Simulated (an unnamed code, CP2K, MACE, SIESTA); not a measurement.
## Codes compared on wurtzite SiC, size series (128 atoms)

How near do other programs and methods come to a plane-wave reference for wurtzite SiC, size series (128 atoms)? A plane-wave run serves as the reference.

Calculated with the unnamed code; Kohn-Sham DFT, PBE, PAW, plane waves.

## Step 1: Starting point

The cell holds 128 atoms: 64 Si and 64 C. Its edges and angles: a = 12.304 Å, b = 12.304 Å, c = 10.096 Å, α = 90.0°, β = 90.0°, γ = 120.0°. It derives from SiC (wurtzite), repeated 4×4×2. Wurtzite SiC (a = 3.076 Å, c = 5.048 Å), 4 x 4 x 2 conventional cells; every coordinate displaced by a Gaussian of 0.08 Å. Then every atom was moved at random, 0.03 Å r.m.s. a Cartesian component.

## Step 2: The reference run

The PAW files are the set soft_2.

Contents of input.yaml:

```yaml
crystal:
  lattice:
    - [12.304, 0.0, 0.0]
    - [-6.152, 10.65558, 0.0]
    - [0.0, 0.0, 10.096]
  atoms:
    - { symbol: Si, position: [0.00973, 0.00227, 0.99892] }
    - { symbol: C, position: [0.07966, 0.17293, 0.06787] }
    - { symbol: Si, position: [0.082, 0.1733, 0.24958] }
    - { symbol: C, position: [0.00243, 0.00839, 0.30707] }
    [... 118 atom lines left out ...]
    - { symbol: Si, position: [0.83641, 0.91932, 0.25324] }
    - { symbol: C, position: [0.75482, 0.75382, 0.30459] }
    - { symbol: Si, position: [0.74868, 0.75686, 0.49786] }
    - { symbol: C, position: [0.84004, 0.92063, 0.57184] }
    - { symbol: Si, position: [0.82844, 0.89849, 0.74938] }
    - { symbol: C, position: [0.76092, 0.75817, 0.80934] }
kpoints:
  mp_grid: { grid: [1, 1, 1] }
hamiltonian:
  xc: pbe
scf:
  occupations: { method: fermi_dirac, width: 0.05 }
output:
  forces: true
  eigenvalues: true
```

Run with:

```bash
dft run input.yaml --threads 8 --pin off --max-ram 31232MiB --backend cpu --events-out ev --progress --plain --runs-dir out
```

Output:

```text
[...]
Pseudopotentials: kind: paw
Pseudopotential: Si, paw, valence charge 4, recommended cutoff 420 eV (normal), Si.paw
Pseudopotential: C, paw, valence charge 4, recommended cutoff 420 eV (normal), C.paw
[... 5 lines on functional and potentials left out ...]
Crystal: 128 atoms, lattice volume = 1323.649 Å³
Basis set: ecut = 420 eV, 25863 PW (Γ), exchange–correlation on 180×180×144 points (8 copies of the dense FFT grid, shifted against one another)
Bands: 384, of which v1, the nominal top of the filled ones, is band 256 counted from 1 (255 counted from 0)
Symmetry: 1 space group operations
Space group: P1 (ITA 1), of the structure as read, at distance tolerance 1.1e-4 Å
k-points: 1
[... 5 lines on functional and potentials left out ...]
Initial density: superposition of atomic densities (neutral atoms: chi_scale 0, normalization atom), corrected by the library's trained network
Initial wavefunctions: pseudopotential atomic-orbital guess
[...]
SCF iter   1: F=—  HF=-56732.830019 eV  |F-HF|=—  |Δ(HF+E_count)|=         —  Δρ=3.66e-3  dr2=1.84e-1  ethr=1.77e-3  ⟨swp⟩=6.0  Hψ=1788  notcnv=0  defer=68
preconditioner: auto → Resta (q_TF=auto, 2.329 Å⁻¹)  ε∞=4.9  [insulator: Δε(μ)=1.900 eV  Ē_g=11.649 eV  σ=0.050 eV  W_gap=1.00  n_scr=276 (ndim 8)  ℏωp=23.1 eV  f_vac=0.000  D(μ)=0.00/eV (n_scr^D=0)  ε∞_Penn≈4.9]
SCF iter   2: F=—  HF=-56732.815706 eV  |F-HF|=—  |Δ(HF+E_count)|=   1.43e-2  Δρ=1.95e-3  dr2=3.91e-2  ethr=3.59e-5  ⟨swp⟩=2.0  Hψ=562  notcnv=0  defer=92
SCF iter   3: F=—  HF=-56732.816693 eV  |F-HF|=—  |Δ(HF+E_count)|=   9.86e-4  Δρ=4.45e-4  dr2=2.62e-3  ethr=7.65e-6  ⟨swp⟩=2.0  Hψ=420  notcnv=0  defer=5
automatic band count: iteration 3 solves 297 bands in place of 384: the levels show a gap, and the empty bands left out lie too high to hold charge; the band table lists the bands solved (type scf.n_extra_bands for more)
SCF iter   4: F=—  HF=-56732.816813 eV  |F-HF|=—  |Δ(HF+E_count)|=   1.20e-4  Δρ=1.15e-4  dr2=1.56e-4  ethr=5.11e-7  ⟨swp⟩=2.0  Hψ=500  notcnv=0  defer=5
SCF iter   5: F=—  HF=-56732.816856 eV  |F-HF|=—  |Δ(HF+E_count)|=   4.32e-5  Δρ=3.15e-5  dr2=1.54e-5  ethr=3.05e-8  ⟨swp⟩=2.0  Hψ=525  notcnv=0  defer=5
SCF iter   6: F=—  HF=-56732.817912 eV  |F-HF|=—  |Δ(HF+E_count)|=   1.06e-3  Δρ=1.05e-5  dr2=1.57e-6  ethr=3.01e-9  ⟨swp⟩=2.0  Hψ=527  notcnv=0  defer=5
SCF iter   7: F=—  HF=-56732.817913 eV  |F-HF|=—  |Δ(HF+E_count)|=   4.19e-7  Δρ=3.30e-6  dr2=1.64e-7  ethr=3.07e-10  ⟨swp⟩=2.0  Hψ=525  notcnv=0  defer=5
SCF iter   8: F=-56732.817913 eV  HF=-56732.817913 eV  |F-HF|=1.60e-10  |Δ(HF+E_count)|=   4.65e-8  Δρ=8.12e-7  dr2=1.01e-8  ethr=1.95e-11  ⟨swp⟩=10.0  Hψ=1191  notcnv=0
SCF 1 converged in 8 iterations: F = -56732.817913 eV  dr2 = 1.01e-8
[...]
SCF converged after 8 iterations
Free energy (F): -56732.817913 eV
Harris-Foulkes:  -56732.817913 eV  (|F-HF|=1.60e-10)
Internal energy: -56732.817913 eV  (E = F + TS)
E sigma→0 (E₀):  -56732.817913 eV
Entropy (-TS):   -0.000000 eV (-0.000 meV/atom)
Fermi energy:    10.976378 eV
--- Per-component energies (eV) ---
[...]
Σ components = -56732.817913   (vs F -56732.817913, Δ=0.00e0)
--- Forces (eV/Å), atoms counted from 1 ---
  atom   1  Si    -1.56077178    -0.64753262     0.87688858
  atom   2  C      6.98140398    -3.70852683     0.84737270
  atom   3  Si     1.72353509    -1.15951792     1.05762219
  atom   4  C      0.00789589    -0.96616087     0.72946265
[...]
atom 128  C     -0.46155553    -7.63719840     1.21233886
  max |Σ_I F_I| component: 4.06e-5 eV/Å
--- Band table (eV) ---
  k-point 0: bands = ["-6.1695", "-5.3840", "-5.2887", "-5.2266", [... 281 levels ...], "13.8166", "13.8358", "13.9023", "13.9576", "13.9808", "14.0209", "14.0373", "14.0776", "14.0980", "14.1392", "14.1482", "14.2261"]
```

The job ended after 11 s (8 threads of Arm Neoverse V1, shared host; peak memory 1.8 GiB; 72 s of CPU time).

The run gave:

| Quantity | Value |
| --- | --- |
| free energy | -56732.8179 eV |
| free energy per atom | -443.2251 eV/atom |
| SCF cycles | 8 |
| r.m.s. force component | 3.132 eV/Å |
| longest force | 14.97 eV/Å |
| Fermi energy | 10.98 eV |
| gap (highest filled to lowest empty level) | 1.87 eV |

Neighbours are counted within 2.28 Å (C-Si), cutoffs set anew for this text.

Length of the force by element and coordination:

```
element  coordination  atoms  mean length of the force (eV/Å)  spread  least  most
      C           all     64                             4.51    2.98   1.21  15.0
      C             3      2                             4.80    1.17   3.62  5.97
      C             4     62                             4.50    3.02   1.21  15.0
     Si           all     64                             4.66    2.82   1.57  12.7
     Si             3      2                             7.20    2.23   4.97  9.43
     Si             4     62                             4.57    2.80   1.57  12.7
```

The levels nearest the highest filled one (over half full), pooled over k-points and spins:

```
level less the highest filled one (eV)  occupation
                                -0.639           2
                                -0.541           2
                                -0.326           2
                                -0.297           2
                                -0.187           2
                                     0           2
                                  1.87           0
                                  1.93           0
                                  1.97           0
                                  2.11           0
                                  2.16           0
                                  2.25           0
```

## Step 3: Local order

Density 3.22 g/cm³, 10.34 Å³ an atom.

g(r), total and by pair (bins of 0.2 Å):

```
r (Å)  total   C-C  C-Si  Si-Si
 1.50   0.14  0.00  0.27   0.00
 1.70   1.15  0.00  2.31   0.00
 1.90   2.54  0.00  5.08   0.00
 2.10   0.79  0.00  1.59   0.00
 2.30   0.02  0.00  0.05   0.00
 2.50   0.00  0.00  0.00   0.00
 2.70   0.08  0.20  0.00   0.14
 2.90   1.46  2.79  0.04   2.94
 3.10   3.04  5.58  0.52   5.53
 3.30   1.20  1.82  0.60   1.81
 3.50   1.23  0.04  2.42   0.02
 3.70   1.27  0.00  2.54   0.00
 3.90   0.19  0.02  0.38   0.00
 4.10   0.20  0.22  0.16   0.26
 4.30   1.23  1.44  1.03   1.42
 4.50   1.28  0.86  1.69   0.88
 4.70   0.99  0.07  1.93   0.05
 4.90   0.62  0.26  0.97   0.27
 5.10   0.61  1.13  0.08   1.16
 5.30   1.50  3.00  0.05   2.90
 5.50   1.07  1.37  0.75   1.44
 5.70   0.95  0.53  1.31   0.62
 5.90   1.31  2.00  0.73   1.80
 6.10   1.10  1.21  0.94   1.33
 6.30   1.15  0.43  1.85   0.46
 6.50   1.03  0.08  2.00   0.05
 6.70   0.71  0.54  0.90   0.50
 6.90   1.02  1.15  0.88   1.19
```

Bonds by pair of elements; cutoffs follow the first minimum of g(r), held within bounds set by covalent radii, and pairs that aren't listed don't count as bonded (cutoffs were set anew for this text, so counts can differ from the run's own analysis):

```
pair A-B  cutoff (Å)  bonds  mean length (Å)  spread (Å)  shortest (Å)  B about A  A about B
    C-Si        2.28    254             1.89       0.123          1.53       3.97       3.97
```

How many atoms have how many bonded neighbours:

```
element  mean  3   4
      C  3.97  2  62
     Si  3.97  2  62
```

Rings of the network by King's shortest-path rule, up to 12 atoms, one path for each pair of neighbours; H, halogens, alkali and alkaline-earth atoms are left out, and the last column divides by all other atoms, bonded or not:

```
ring size (atoms)  rings  per network atom
                6    241              1.88
                8      4             0.031
```

## Step 4: The other programs

The programs:
- CP2K 2026.2: Gaussian basis with GTH pseudopotentials and a plane-wave density; labels give functional, basis (MOLOPT sets; SR short-range, UZH the newer set with its own potentials), grid cutoff/relative cutoff and solver (OT: orbital transformation; TRS4, TC2, SIGN: linear-scaling purification with its sparsity filter), or its built-in tight binding.
- MACE: machine-learned potential, published weights.
- SIESTA 5.4.2: numerical atomic orbitals, whose automatically made sets are far from complete, with PseudoDojo norm-conserving potentials that we converted to its format (checked against plane waves on the same files for H, C, O, Si, Ge and Ca alone); labels give functional, basis size, energy shift and mesh cutoff.

All use the same cell and atoms; the electronic-structure runs use the same k-mesh, and an electronic temperature of 580 K (0.05 eV) where levels are smeared.

Differences are against the plane-wave reference, forces as r.m.s. over components; share is that over the reference's r.m.s. force, slope the least-squares factor from reference forces to these. Total energies of different programs have different zeros and aren't compared.

```
                                                                      run  Δ force, r.m.s. (meV/Å)  share (%)  slope  Δ gap (eV)  cores  CPU time  memory (GiB)
                                                                reference                        -          -      -           -      8      72 s           1.8
                             CP2K PBE, DZVP-MOLOPT-SR, 337/40 Ry, OT DIIS                     43.8       1.40  0.997      0.0434      4         -             -
                     CP2K PBE, SZV-MOLOPT-SR, 337/40 Ry, OT DIIS (coarse)                      916       29.2  1.252        1.81      4         -             -
CP2K PBE, SZV-MOLOPT-SR, 337/40 Ry, SIGN filter 1e-06, SCF 1e-06 (coarse)                      920       29.4  1.254           -      4         -             -
                                              MACE MP-0b2 small potential                      326       10.4  1.027           -      4         -             -
                              SIESTA PBE, DZP, shift 0.01 Ry, mesh 250 Ry                      184       5.87  1.054     -0.0209      4         -             -
                      SIESTA PBE, SZ, shift 0.02 Ry, mesh 250 Ry (coarse)                     1134       36.2  1.329        1.12      4         -             -
```

Rows marked coarse were listed beforehand as settings not expected to be converged; some can still land near the reference.

CPU time is summed over cores on a shared host, where runs went side by side, so it is rough.

Runs without a result: SIESTA PBE, SZ, shift 0.02 Ry, mesh 250 Ry, order-N, radius 4.5 Å, eta -2.11 eV (cut off at its time limit).

Mean charges by element (e), by run and scheme:

```
                                         run     scheme     Si      C
CP2K PBE, DZVP-MOLOPT-SR, 337/40 Ry, OT DIIS   Mulliken  +0.40  -0.40
CP2K PBE, DZVP-MOLOPT-SR, 337/40 Ry, OT DIIS  Hirshfeld  +0.31  -0.31
 SIESTA PBE, DZP, shift 0.01 Ry, mesh 250 Ry  Hirshfeld  +0.27  -0.27
```

Within one program, basis, potentials and functional, energies share a zero. Each run against its twin at the usual cutoff or grid and solver:

```
                                                             run                               twin  Δ energy (meV/atom)  Δ force, r.m.s. (meV/Å)
CP2K PBE, SZV-MOLOPT-SR, 337/40 Ry, SIGN filter 1e-06, SCF 1e-06  SZV-MOLOPT-SR, 337/40 Ry, OT DIIS                0.199                     39.6
```

## Step 5: Summary of results

```yaml
reference_r_m_s_force_component: 3.13 eV/Å
nearest_in_forces: CP2K PBE, DZVP-MOLOPT-SR, 337/40 Ry, OT DIIS, 1.4 %
farthest_in_forces: SIESTA PBE, SZ, shift 0.02 Ry, mesh 250 Ry (coarse), 36 %
```

What this shows: The PBE runs in local orbitals, coarse settings apart, differ by 1.4 % (CP2K PBE, DZVP-MOLOPT-SR, 337/40 Ry, OT DIIS) to 5.9 % (SIESTA PBE, DZP, shift 0.01 Ry, mesh 250 Ry); basis, grid and potentials can all enter. Machine-learned potentials differ by 10 % (MACE MP-0b2 small potential); they were trained on other programs' data. Runs with settings chosen to be coarse differ by 29 % (CP2K PBE, SZV-MOLOPT-SR, 337/40 Ry, OT DIIS) to 36 % (SIESTA PBE, SZ, shift 0.02 Ry, mesh 250 Ry), their programs' other errors included. SIESTA PBE, SZ, shift 0.02 Ry, mesh 250 Ry stiffens the forces by a factor of 1.33 while following their directions (correlation 0.994); the slopes of the 2 SIESTA runs lie between 1.05 and 1.33. At the same functional, gaps differ from the reference's 1.87 eV by between -0.02 and +1.81 eV. A likely cause of the wide gaps: compact atomic orbitals describe empty levels worse than filled ones. These are spacings on the run's k-points, which needn't hold the band edges. Charges hang on scheme and program or settings: among these rows the mean for Si runs from +0.27 to +0.40 e. In the reference: filled and empty levels are parted by 1.87 eV at Γ alone; the mesh holds the band edges only if they fold onto it, so the gap at this level can be narrower or closed, while semilocal functionals tend to narrow gaps against experiment. In the reference: for some of the pairs, g(r) has its first main peak near 3.08 Å (C-C), 1.88 Å (C-Si) and 3.07 Å (Si-Si). Machine-learned potentials mimic data converged in k, so the reference's own k-point error enters their differences. The electronic-structure runs sample only Γ, in a cell whose shortest periodic width is 10 Å.

[Also dropped from logs without a mark: logging warnings of Python, and SIESTA's first energy breakdown and zero terms.]

[Logs are printed without paths, hosts, clocks, repeated set-up lines and the standing remarks that a program may print on its own settings, such as how far it seeks lower states.]

[Hosts, paths, dates, database ids (printed as entryN), source tags and the programs' standing remarks are cut or masked in the printed files.]
